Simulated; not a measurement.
# KH (model cell, started as zinc blende): phonon inputs changed, part 2 of 2

Which inputs matter for the phonons of KH (model cell, started as zinc blende), and which break the run?

DFT PBEsol, scalar-relativistic, plane waves, PAW; PAW set soft_1.

So far, highest frequency on the path or at a solved wavevector (cm⁻¹): step 3 (response at finite wavevector) 765.

The structure was built from a prototype and need not be the compound's stable phase.

### Step 4. Test: Fermi-Dirac smearing 1 eV

The change under test: Fermi-Dirac smearing 1 eV. Smearing changes how the states near the Fermi level or the gap screen a displacement. Against the base run the input also has a 2×2×2 q mesh, no typed dielectric and Born tensors and a cap on SCF iterations.

Input file input.yaml:

```yaml
crystal:
  lattice:
    - [0.0, 3.0630007824, 3.0630007824]
    - [3.0630007824, 0.0, 3.0630007824]
    - [3.0630007824, 3.0630007824, 0.0]
  atoms:
    - { symbol: K, position: [0.0, 0.0, 0.0] }
    - { symbol: H, position: [0.25, 0.25, 0.25] }
kpoints:
  mp_grid: { grid: [8, 8, 8] }
hamiltonian:
  xc: pbesol
  pseudopotentials: { kind: paw, paw: { folder: soft_1 }, xc_functional: pbe }
scf:
  occupations: { method: fermi_dirac, width: 1.0 }
  max_iter: 80
output:
  eigenvalues: true
phonons:
  method: dfpt
  qmesh: [2, 2, 2]
  temperatures: { t_max: 1000, t_step: 50 }
  qpath:
    path:
      - [[0.0, 0.0, 0.0], [-0.5, -0.5, 0.0], [-0.375, -0.375, 0.25]]
      - [[-0.375, 0.0, 0.375], [0.0, 0.0, 0.0], [0.0, 0.0, 0.5], [-0.5, -0.25, 0.25], [-0.5, -0.5, 0.0]]
    npoints: 10
```

On the command line:

```console
> dft run input.yaml --threads 4 --pin off --max-ram 10240MiB --backend cpu --events-out ev --progress --plain --runs-dir out
```

Numbers of over 12 decimals in the logs are rounded to 6 here.

Log:

```text
[...]
band count auto-derived: 15 (N_el = 10.0; filled up to band 5; 9 by the electrons, moments and atoms)
[...]
Crystal: 2 atoms, lattice volume = 57.474 Å³
Basis set: ecut = 420 eV, 1139 PW (Γ), exchange–correlation on 60×60×60 points (8 copies of the dense FFT grid, shifted against one another)
Bands: 15, of which v1, the nominal top of the filled ones, is band 5 counted from 1 (4 counted from 0)
Symmetry: 24 space group operations
k-points: 29 of 512 (time reversal used)
[...]
SCF iter   1: F=—  HF=-1532.692616 eV  |F-HF|=—  |Δ(HF+E_count)|=         —  Δρ=3.25e-2  dr2=9.82e-1  ethr=3.10e-3  ⟨swp⟩=5.6  Hψ=2665  notcnv=0
[...]
SCF iter   8: F=-1532.394003 eV  HF=-1532.394003 eV  |F-HF|=4.55e-13  |Δ(HF+E_count)|=  1.00e-10  Δρ=1.78e-8  dr2=1.34e-13  ethr=1.00e-12  ⟨swp⟩=5.1  Hψ=1581  notcnv=0
SCF 1 converged in 8 iterations: F = -1532.394003 eV  dr2 = 1.34e-13
[...]
iter 1 solved again at ethr=5.38e-7 eV; its pass at ethr=3.10e-3 eV (dr2=5.38e-5 eV) is discarded
SCF iter   1: F=—  HF=-1532.394003 eV  |F-HF|=—  |Δ(HF+E_count)|=         —  Δρ=1.09e-6  dr2=3.91e-10  ethr=5.38e-7  ⟨swp⟩=2.3  Hψ=3776  notcnv=0
eigensolver tolerance schedule: the retry pair's looser diagonalisation over-reported the residual by 137528.50 of it (diagonalisation noise at an unbounded share of the residual, at the tolerance the schedule requests for it); recorded, not acted on — ethr = c·dr2/N_el stays at c = 1.0e-1
[...]
SCF iter   2: F=—  HF=-1532.394003 eV  |F-HF|=—  |Δ(HF+E_count)|=   1.40e-7  Δρ=8.03e-7  dr2=2.48e-10  ethr=3.91e-12  ⟨swp⟩=3.6  Hψ=1143  notcnv=0
[...]
SCF iter   5: F=-1532.394003 eV  HF=-1532.394003 eV  |F-HF|=4.77e-12  |Δ(HF+E_count)|=  4.09e-12  Δρ=1.74e-7  dr2=1.00e-11  ethr=1.00e-12  ⟨swp⟩=1.4  Hψ=602  notcnv=0
SCF 2 converged in 5 iterations: F = -1532.394003 eV  dr2 = 1.00e-11
Bands: 9, of which v1, the nominal top of the filled ones, is band 5 counted from 1 (4 counted from 0)
k-points: 95 of 512 (irreducible under 4 space group operations, time reversal used)
[...]
SCF iter   7: F=-1531.920124 eV  HF=-1531.920124 eV  |F-HF|=2.64e-11  |Δ(HF+E_count)|=  4.34e-10  Δρ=1.50e-7  dr2=6.59e-12  ethr=1.00e-12  ⟨swp⟩=5.2  Hψ=4991  notcnv=0
SCF 3 converged in 7 iterations: F = -1531.920124 eV  dr2 = 6.59e-12
[...]
SCF converged after 8 iterations
Free energy (F): -1532.394003 eV
[...]
Internal energy: -1530.896687 eV  (E = F + TS)
E sigma→0 (E₀):  -1531.645345 eV
Entropy (-TS):   -1.497316 eV (-748.658 meV/atom)
Fermi energy:    1.750301 eV
[...]
--- Band table (eV; the first three rows and the last of 29) ---
  k-point 0: bands = [... 1 lower, -12.0567, -12.0567, -12.0567, -1.5568, 5.6686, 7.2950, 7.2950, 7.2950, ... 6 higher]
  k-point 1: bands = [... 1 lower, -12.0846, -12.0600, -12.0600, -1.4005, 5.0876, 7.3840, 7.3840, 7.9421, ... 6 higher]
  k-point 2: bands = [... 1 lower, -12.1505, -12.0680, -12.0680, -1.0013, 4.3293, 7.4449, 7.4449, 8.5061, ... 6 higher]
  k-point 28: bands = [... 1 lower, -12.1886, -12.1638, -12.1189, -0.0224, 4.4982, 5.1856, 6.5126, 9.4163, ... 6 higher]
[...]
ASR residual: 7.871e-4 → 0.000e0 eV/Å²; symmetrization residual: 2.338e-7 eV/Å²
  ASR residual per site (eV/Å²): 7.87e-4 4.02e-5
  Γ frequencies (cm⁻¹): 0.00 0.00 0.00 494.65 494.65 494.65
  Unit cell's response to a homogeneous field, on a k mesh of 8×8×8: 1 representative field direction (Σ response iterations 7)
  ε∞ (high-frequency dielectric tensor):
        2.450355     0.000000    -0.000000
        0.000000     2.450355     0.000000
       -0.000000     0.000000     2.450355
  ε⁰ (static dielectric tensor): not given — the deck does not say what the cell's rigid motions are, and on a molecule in a box or a wire the rigid rotations would enter the sum over the modes at Γ. For a crystal or a slab, whose only rigid motions are the translations, set phonons.rigid_motions: translations.
  Born effective charges Z* (e; rows j = field, columns β = displacement):
    site 0:
         0.93251    0.00000   -0.00000
        -0.00000    0.93251   -0.00000
        -0.00000   -0.00000    0.93251
    site 1:
        -0.93251   -0.00000    0.00000
         0.00000   -0.93251    0.00000
         0.00000    0.00000   -0.93251
  Z* charge neutrality: 1.318e-5 e pre-enforcement
[...]
optical modes at Γ without the LO–TO term, one row a degenerate level:
      ω (cm⁻¹)  modes    IR ((D/Å)²/amu)
        494.65      3            61.2472
  optical modes at Γ + LO–TO along q̂ = [1.0000, 0.0000, 0.0000]:
      ω (cm⁻¹)  modes    IR ((D/Å)²/amu)
        494.65      2            40.8315
        744.22      1            20.4157
  optical modes at Γ + LO–TO along q̂ = [0.0000, 1.0000, 0.0000]:
      ω (cm⁻¹)  modes    IR ((D/Å)²/amu)
        494.65      2            40.8315
        744.22      1            20.4157
  optical modes at Γ + LO–TO along q̂ = [0.0000, 0.0000, 1.0000]:
      ω (cm⁻¹)  modes    IR ((D/Å)²/amu)
        494.65      2            40.8315
        744.22      1            20.4157
--- Phonons (arbitrary-q DFPT): 3 irreducible q on the 2×2×2 mesh ---
[...]
interpolated dispersion: 63 rows × 6 modes
[...]
```

Elapsed: 17 s, on 4 threads of Intel Xeon Platinum 8488C (Sapphire Rapids), shared host; peak memory 0.74 GiB.

The run finished. A setting was moved off its sound value on purpose, so it serves as a test and not as the result.

The fault put into the input: a smearing of electronvolts.

### Step 5. Test: Fermi-Dirac smearing 0.25 eV

The change under test: Fermi-Dirac smearing 0.25 eV. Smearing changes how the states near the Fermi level or the gap screen a displacement. Against the base run the input also has a 2×2×2 q mesh and no typed dielectric and Born tensors.

Edit input.yaml of step 4 so:

```diff
@@ -14,4 +14,3 @@
 scf:
-  occupations: { method: fermi_dirac, width: 1.0 }
-  max_iter: 80
+  occupations: { method: fermi_dirac, width: 0.25 }
 output:
```

Log:

```text
[...]
Crystal: 2 atoms, lattice volume = 57.474 Å³
Basis set: ecut = 420 eV, 1139 PW (Γ), exchange–correlation on 60×60×60 points (8 copies of the dense FFT grid, shifted against one another)
Bands: 10, of which v1, the nominal top of the filled ones, is band 5 counted from 1 (4 counted from 0)
Symmetry: 24 space group operations
k-points: 29 of 512 (time reversal used)
[...]
SCF iter   1: F=—  HF=-1532.398058 eV  |F-HF|=—  |Δ(HF+E_count)|=         —  Δρ=3.96e-2  dr2=1.48e0  ethr=3.10e-3  ⟨swp⟩=5.0  Hψ=1961  notcnv=0
[...]
SCF iter   9: F=-1531.920368 eV  HF=-1531.920368 eV  |F-HF|=2.27e-13  |Δ(HF+E_count)|=  3.93e-11  Δρ=1.13e-8  dr2=4.36e-14  ethr=1.00e-12  ⟨swp⟩=6.0  Hψ=1089  notcnv=0
the search or the solves at the SCF's close seem to have found levels that the self-consistency loop had missed (the run counts 1). By its estimate they hold under 1e-12 electrons; where the run keeps them, the occupations were computed again with them
SCF 1 converged in 9 iterations: F = -1531.920368 eV  dr2 = 4.36e-14
[...]
SCF iter   3: F=-1531.920368 eV  HF=-1531.920368 eV  |F-HF|=4.55e-13  |Δ(HF+E_count)|=  9.09e-13  Δρ=8.19e-8  dr2=1.05e-12  ethr=1.00e-12  ⟨swp⟩=1.0  Hψ=704  notcnv=0
SCF 2 converged in 3 iterations: F = -1531.920368 eV  dr2 = 1.05e-12
Bands: 9, of which v1, the nominal top of the filled ones, is band 5 counted from 1 (4 counted from 0)
k-points: 95 of 512 (irreducible under 4 space group operations, time reversal used)
[...]
SCF iter   5: F=-1531.920124 eV  HF=-1531.920124 eV  |F-HF|=4.09e-12  |Δ(HF+E_count)|=  2.11e-10  Δρ=7.21e-8  dr2=1.83e-12  ethr=1.00e-12  ⟨swp⟩=4.5  Hψ=4408  notcnv=0
SCF 3 converged in 5 iterations: F = -1531.920124 eV  dr2 = 1.83e-12
[...]
SCF converged after 9 iterations
Free energy (F): -1531.920368 eV
[...]
Internal energy: -1531.918162 eV  (E = F + TS)
E sigma→0 (E₀):  -1531.919265 eV
Entropy (-TS):   -0.002206 eV (-1.103 meV/atom)
Fermi energy:    2.248174 eV
[...]
--- Band table (eV; the first three rows and the last of 29) ---
[...]
ASR residual: 3.438e-6 → 0.000e0 eV/Å²; symmetrization residual: 5.514e-7 eV/Å²
  ASR residual per site (eV/Å²): 3.44e-6 2.61e-6
  Γ frequencies (cm⁻¹): 0.00 0.00 0.00 525.82 525.82 525.82
[...]
ε∞ (high-frequency dielectric tensor):
        2.450357    -0.000000     0.000000
       -0.000000     2.450357     0.000000
        0.000000     0.000000     2.450357
[...]
Born effective charges Z* (e; rows j = field, columns β = displacement):
    site 0:
         0.93251    0.00000   -0.00000
        -0.00000    0.93251   -0.00000
        -0.00000   -0.00000    0.93251
    site 1:
        -0.93251   -0.00000    0.00000
         0.00000   -0.93251    0.00000
         0.00000    0.00000   -0.93251
  Z* charge neutrality: 1.287e-5 e pre-enforcement
[...]
optical modes at Γ without the LO–TO term, one row a degenerate level:
      ω (cm⁻¹)  modes    IR ((D/Å)²/amu)
        525.82      3            61.2473
  optical modes at Γ + LO–TO along q̂ = [1.0000, 0.0000, 0.0000]:
      ω (cm⁻¹)  modes    IR ((D/Å)²/amu)
        525.82      2            40.8315
        765.29      1            20.4158
  optical modes at Γ + LO–TO along q̂ = [0.0000, 1.0000, 0.0000]:
      ω (cm⁻¹)  modes    IR ((D/Å)²/amu)
        525.82      2            40.8315
        765.29      1            20.4158
  optical modes at Γ + LO–TO along q̂ = [0.0000, 0.0000, 1.0000]:
      ω (cm⁻¹)  modes    IR ((D/Å)²/amu)
        525.82      2            40.8315
        765.29      1            20.4158
--- Phonons (arbitrary-q DFPT): 3 irreducible q on the 2×2×2 mesh ---
[...]
interpolated dispersion: 63 rows × 6 modes
[...]
```

Wall time 11 s (4 threads); peak memory 0.67 GiB; 41 s of CPU time.

This step gave:

```yaml
sum_rule_residual_before_enforcement: 3.44e-6 eV/Å²
miss_of_the_charge_sum_rule: 1.29e-5 e
mean_frequency: 344 cm⁻¹
debye_temperature_second_moment: 810 K
logarithmic_mean_frequency: 213.5 cm⁻¹
highest_optical_mode_at_the_zone_centre_no_lo_to_term: 525.8 cm⁻¹
lowest_optical_zone_centre_mode: 525.8 cm⁻¹
lowest_mode_on_the_q_mesh_acoustic_modes_at_gamma_apart: 41.62 cm⁻¹
zero_point_energy_per_atom: 63.98 meV
heat_capacity_at_300_k: 18.77 J/(mol atoms K)
vibrational_entropy_at_300_k: 28.09 J/(mol atoms K)
edges_of_the_widest_gap_between_branches_on_path_and_mesh: 138.3, 525.8 cm⁻¹
```

Frequencies (cm⁻¹) solved at each irreducible wavevector; negative means imaginary. Frequencies by wavevector, by row:

| q in reciprocal lattice units | star | mode 1 | mode 2 | mode 3 | mode 4 | mode 5 | mode 6 |
| --- | --- | --- | --- | --- | --- | --- | --- |
| 0 0 0 | 1 | 0 | 0 | 0 | 525.8 | 525.8 | 525.8 |
| 0 0 -0.5 | 4 | 41.6 | 41.6 | 138.3 | 534 | 534 | 724.8 |
| 0 -0.5 -0.5 | 3 | 80.5 | 80.5 | 129.9 | 556 | 556 | 723 |

Without the LO-TO term. Patterns of degenerate modes are one choice out of their space. Modes at Γ, with each element's share of the kinetic energy:

```
mode  frequency (cm⁻¹)  symmetry  K %  H %
   1               0.0  acoustic   97    3
   2               0.0  acoustic   97    3
   3               0.0  acoustic   97    3
   4             525.8        T2    3   97
   5             525.8        T2    3   97
   6             525.8        T2    3   97
```

With Fermi-Dirac smearing 0.25 eV the modes at Γ move by up to 0.1 cm⁻¹. The gap is many times the width, so the smearing changes the occupations by next to nothing.

### Step 6. Test: Fermi-Dirac smearing 0.025 eV

The change under test: Fermi-Dirac smearing 0.025 eV. Smearing changes how the states near the Fermi level or the gap screen a displacement. Against the base run the input also has a 2×2×2 q mesh and no typed dielectric and Born tensors.

Edit input.yaml of step 5 so:

```diff
@@ -14,3 +14,3 @@
 scf:
-  occupations: { method: fermi_dirac, width: 0.25 }
+  occupations: { method: fermi_dirac, width: 0.025 }
 output:
```

Log:

```text
[...]
Crystal: 2 atoms, lattice volume = 57.474 Å³
Basis set: ecut = 420 eV, 1139 PW (Γ), exchange–correlation on 60×60×60 points (8 copies of the dense FFT grid, shifted against one another)
Bands: 9, of which v1, the nominal top of the filled ones, is band 5 counted from 1 (4 counted from 0)
Symmetry: 24 space group operations
k-points: 29 of 512 (time reversal used)
[...]
SCF iter   1: F=—  HF=-1532.398094 eV  |F-HF|=—  |Δ(HF+E_count)|=         —  Δρ=3.96e-2  dr2=1.48e0  ethr=3.10e-3  ⟨swp⟩=5.1  Hψ=1901  notcnv=0
[...]
SCF iter   9: F=-1531.920124 eV  HF=-1531.920124 eV  |F-HF|=4.55e-13  |Δ(HF+E_count)|=  4.68e-11  Δρ=1.26e-8  dr2=6.74e-14  ethr=1.00e-12  ⟨swp⟩=5.7  Hψ=889  notcnv=0
[...]
SCF 1 converged in 9 iterations: F = -1531.920124 eV  dr2 = 6.74e-14
[...]
SCF iter   3: F=-1531.920124 eV  HF=-1531.920124 eV  |F-HF|=9.09e-13  |Δ(HF+E_count)|=  1.82e-12  Δρ=8.93e-8  dr2=2.11e-12  ethr=1.00e-12  ⟨swp⟩=1.0  Hψ=638  notcnv=0
SCF 2 converged in 3 iterations: F = -1531.920124 eV  dr2 = 2.11e-12
k-points: 95 of 512 (irreducible under 4 space group operations, time reversal used)
[...]
SCF iter   3: F=-1531.920124 eV  HF=-1531.920124 eV  |F-HF|=1.36e-12  |Δ(HF+E_count)|=  9.09e-13  Δρ=1.07e-7  dr2=2.95e-12  ethr=1.00e-12  ⟨swp⟩=1.0  Hψ=2090  notcnv=0
SCF 3 converged in 3 iterations: F = -1531.920124 eV  dr2 = 2.95e-12
[...]
WARN: eigensolver did not converge in 5 slots of this pass, the one above among them; of largest residual over every band (k=9): 1 band(s) unlocked (lowest unlocked band 8, counted from 0; max residual 8.79e-4 eV among the unlocked bands, 8.79e-4 eV over every band); of lowest unlocked band (k=2): band 8
[...]
SCF converged after 9 iterations
Free energy (F): -1531.920124 eV
[...]
Internal energy: -1531.920124 eV  (E = F + TS)
E sigma→0 (E₀):  -1531.920124 eV
Fermi energy:    2.223939 eV
[...]
--- Band table (eV; the first three rows and the last of 29) ---
[...]
ASR residual: 4.586e-6 → 0.000e0 eV/Å²; symmetrization residual: 5.372e-7 eV/Å²
  ASR residual per site (eV/Å²): 4.59e-6 3.57e-6
  Γ frequencies (cm⁻¹): 0.00 0.00 0.00 525.89 525.89 525.89
[...]
ε∞ (high-frequency dielectric tensor):
        2.450355     0.000000    -0.000000
       -0.000000     2.450355    -0.000000
       -0.000000     0.000000     2.450355
[...]
Born effective charges Z* (e; rows j = field, columns β = displacement):
    site 0:
         0.93251    0.00000   -0.00000
        -0.00000    0.93251   -0.00000
        -0.00000   -0.00000    0.93251
    site 1:
        -0.93251   -0.00000    0.00000
         0.00000   -0.93251    0.00000
         0.00000    0.00000   -0.93251
  Z* charge neutrality: 1.332e-5 e pre-enforcement
[...]
optical modes at Γ without the LO–TO term, one row a degenerate level:
      ω (cm⁻¹)  modes    IR ((D/Å)²/amu)
        525.89      3            61.2473
  optical modes at Γ + LO–TO along q̂ = [1.0000, 0.0000, 0.0000]:
      ω (cm⁻¹)  modes    IR ((D/Å)²/amu)
        525.89      2            40.8315
        765.34      1            20.4158
  optical modes at Γ + LO–TO along q̂ = [0.0000, 1.0000, 0.0000]:
      ω (cm⁻¹)  modes    IR ((D/Å)²/amu)
        525.89      2            40.8315
        765.34      1            20.4158
  optical modes at Γ + LO–TO along q̂ = [0.0000, 0.0000, 1.0000]:
      ω (cm⁻¹)  modes    IR ((D/Å)²/amu)
        525.89      2            40.8315
        765.34      1            20.4158
--- Phonons (arbitrary-q DFPT): 3 irreducible q on the 2×2×2 mesh ---
[...]
interpolated dispersion: 63 rows × 6 modes
[...]
```

Elapsed: 10 s, on 4 threads; peak memory 0.65 GiB; 36 s of CPU time.

Numbers from this step:

```yaml
sum_rule_residual_before_enforcement: 4.59e-6 eV/Å²
miss_of_the_charge_sum_rule: 1.33e-5 e
mean_frequency: 344.2 cm⁻¹
logarithmic_mean_frequency: 213.6 cm⁻¹
highest_optical_mode_at_the_zone_centre_no_lo_to_term: 525.9 cm⁻¹
lowest_optical_zone_centre_mode: 525.9 cm⁻¹
lowest_mode_on_the_q_mesh_acoustic_modes_at_gamma_apart: 41.65 cm⁻¹
zero_point_energy_per_atom: 64.01 meV
heat_capacity_at_300_k: 18.76 J/(mol atoms K)
vibrational_entropy_at_300_k: 28.08 J/(mol atoms K)
edges_of_the_widest_gap_between_branches_on_path_and_mesh: 138.4, 525.9 cm⁻¹
```

Frequencies (cm⁻¹) solved at each irreducible wavevector; negative means imaginary. Frequencies by wavevector, by row:

```csv
q in reciprocal lattice units,star,mode 1,mode 2,mode 3,mode 4,mode 5,mode 6
0 0 0,1,0,0,0,525.9,525.9,525.9
0 0 -0.5,4,41.6,41.6,138.4,534.1,534.1,725.5
0 -0.5 -0.5,3,80.5,80.5,130,556.2,556.2,723.5
```

Without the LO-TO term. Patterns of degenerate modes are one choice out of their space. The modes at Γ (shares of kinetic energy by element, %):

```csv
mode,frequency (cm⁻¹),symmetry,K %,H %
1,0.0,acoustic,97,3
2,0.0,acoustic,97,3
3,0.0,acoustic,97,3
4,525.9,T2,3,97
5,525.9,T2,3,97
6,525.9,T2,3,97
```

With Fermi-Dirac smearing 0.025 eV the modes at Γ move by less than 0.1 cm⁻¹. The gap is many times the width, so the smearing changes the occupations by next to nothing.

### Step 7. Outcome

```json
{
 "highest optical mode at the zone centre (no LO-TO term), base": "526 cm⁻¹",
 "lowest optical zone-centre mode, base": "526 cm⁻¹",
 "highest optical mode at the zone centre (no LO-TO term), Fermi-Dirac smearing 0.25 eV": "526 cm⁻¹",
 "lowest optical zone-centre mode, Fermi-Dirac smearing 0.25 eV": "526 cm⁻¹",
 "highest optical mode at the zone centre (no LO-TO term), Fermi-Dirac smearing 0.025 eV": "526 cm⁻¹",
 "lowest optical zone-centre mode, Fermi-Dirac smearing 0.025 eV": "526 cm⁻¹"
}
```

In words: Of the tests that ran, the largest move (31.2 cm⁻¹) comes with Fermi-Dirac smearing 1 eV. With Fermi-Dirac smearing 1 eV the modes at Γ move by up to 31.2 cm⁻¹, and the result is not to be trusted. With Fermi-Dirac smearing 0.25 eV the modes at Γ move by up to 0.1 cm⁻¹. The gap is many times the width, so the smearing changes the occupations by next to nothing. With Fermi-Dirac smearing 0.025 eV the modes at Γ move by less than 0.1 cm⁻¹. The gap is many times the width, so the smearing changes the occupations by next to nothing. The program warns that the interpolation holds no quadrupole term, so branches close to Γ can be off in this crystal. The PAW files were made for PBE and serve the other functionals too. The starting cell was built on a prototype and not taken from a measurement, so the phase need not exist. These are harmonic frequencies at zero temperature: anharmonic shifts, linewidths and thermal expansion are left out.

[Logs are printed without paths, hosts, clocks, repeated set-up lines and the standing remarks that a program may print on its own settings, such as how far it seeks lower states.]

[Hosts, paths, dates, database ids (printed as entryN), source tags and the programs' standing remarks are cut or masked in the printed files.]
